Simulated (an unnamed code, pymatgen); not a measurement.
# What does K4BaV2 look like in a diffractometer?

Space group R-3m (no. 166), a = 4.6806 Å, c = 54.6941 Å.

```csv
site,atom,x,y,z
3a,Ba,0,0,0
6c,V,0,0,0.6679
6c,K,2/3,1/3,0.9395
6c,K,0,0,0.8674
```

The structure is made up (other elements in a known structure type) and was relaxed with DFT (PBEsol) in that symmetry; it need not be stable.

Give the powder pattern for X-rays of λ = 0.5 Å, 2θ from 0° to 14° (the 25 strongest lines; isotropic B of 1.01 Å² (Ba), 1.09 Å² (V) and 1.53 Å² (K)).

```csv
2θ (°),d (Å),I,hkl
1.571,18.2314,100.0,003
3.143,9.1157,23.9,006
4.715,6.0771,7.9,009
6.289,4.5578,2.8,0 0 12
7.091,4.0424,1.4,101
7.149,4.0097,2.1,012
7.377,3.8863,1.4,104
7.542,3.8009,3.1,015
7.863,3.6463,10.5,0 0 15
7.968,3.5981,5.5,107
8.223,3.4867,7.6,018
8.805,3.2566,2.5,1 0 10
9.128,3.1418,0.3,0 1 11
9.439,3.0386,2.5,0 0 18
9.826,2.9191,2.2,1 0 13
10.980,2.6132,1.4,1 0 16
11.016,2.6045,1.7,0 0 21
12.265,2.3403,9.8,110
12.366,2.3213,5.1,113
12.596,2.2789,0.7,0 0 24
12.663,2.2670,0.4,0 1 20
12.664,2.2668,4.9,116
13.146,2.1840,3.6,119
13.549,2.1193,0.8,1 0 22
13.794,2.0819,2.2,1 1 12
```

The strongest lines are 003 at 1.57°, 006 at 3.14° and 0 0 15 at 7.86°. These are simulated lines (pymatgen; kinematic powder X-ray diffraction, neutral independent atoms without anomalous dispersion, Lorentz-polarisation factor of an unpolarised beam without monochromator). In this Laue class inequivalent planes fall at the same angle; a line is named by one strong member, which may differ between radiations.

Intensity goes as |F|² × multiplicity × Lorentz-polarisation factor, with F = Σ f exp(−B s²) × Σ exp 2πi(hx + ky + lz) over the elements, s = sin θ/λ (f in electrons):

| hkl | s (Å⁻¹) | Ba: f·T × phase sum | V: f·T × phase sum | K: f·T × phase sum | abs F | m | LP | I |
| --- | --- | --- | --- | --- | --- | --- | --- | --- |
| 003 | 0.027 | 55.41 × (3.00) | 22.73 × (6.00) | 18.71 × (-2.31) | 259.4 | 2 | 10638.7 | 100.0 |
| 107 | 0.139 | 47.67 × (3.00) | 18.66 × (-2.71) | 15.14 × (5.67) | 178.3 | 6 | 411.3 | 5.5 |
| 009 | 0.082 | 51.93 × (3.00) | 20.97 × (5.99) | 17.08 × (-3.68) | 218.4 | 2 | 1179.0 | 7.9 |

For 003, |F| is 49 % of what all atoms in phase would give; for 107 it is 41 %.

Predict the lines for Mo Kα (mean) X-rays, λ = 0.71073 Å, 2° to 20° (lines of intensity 2 or more), with isotropic B of 0.63 Å² (Ba), 1.26 Å² (V) and 1.27 Å² (K).

```tsv
2θ (°)	d (Å)	I	hkl
2.234	18.2314	100.0	003
4.468	9.1157	23.9	006
6.705	6.0771	7.8	009
8.944	4.5578	2.8	0 0 12
10.169	4.0097	2.2	012
10.729	3.8009	3.1	015
11.186	3.6463	10.5	0 0 15
11.336	3.5981	5.5	107
11.699	3.4867	7.7	018
12.529	3.2566	2.6	1 0 10
13.432	3.0386	2.5	0 0 18
13.985	2.9191	2.3	1 0 13
17.468	2.3403	9.8	110
17.612	2.3213	5.1	113
18.039	2.2668	4.8	116
18.729	2.1840	3.5	119
19.656	2.0819	2.2	1 1 12
19.954	2.0511	2.0	0 1 23
```

The strongest lines are 003 at 2.23°, 006 at 4.47° and 0 0 15 at 11.19°. Calculated with pymatgen: kinematic powder X-ray diffraction, neutral independent atoms without anomalous dispersion, Lorentz-polarisation factor of an unpolarised beam without monochromator. In this Laue class inequivalent planes fall at the same angle; a line is named by one strong member, which may differ between radiations.

Run times and hardware (K4BaV2), all on 4 threads of Arm Neoverse V1, shared host:

| program | run | level | atoms | k-mesh | cutoff | runs | wall time |
| --- | --- | --- | --- | --- | --- | --- | --- |
| pymatgen | X-ray powder pattern | – | – | – | – | 2 | 1.3 to 1.4 s each |
| unnamed code | cell relaxation | PBEsol, spin-polarised | 7 | 6×6×6 | 420 eV | 1 | 14 min |

[Logs are printed without paths, hosts, clocks, repeated set-up lines and the standing remarks that a program may print on its own settings, such as how far it seeks lower states.]

[A formula made up here can match a known compound.]
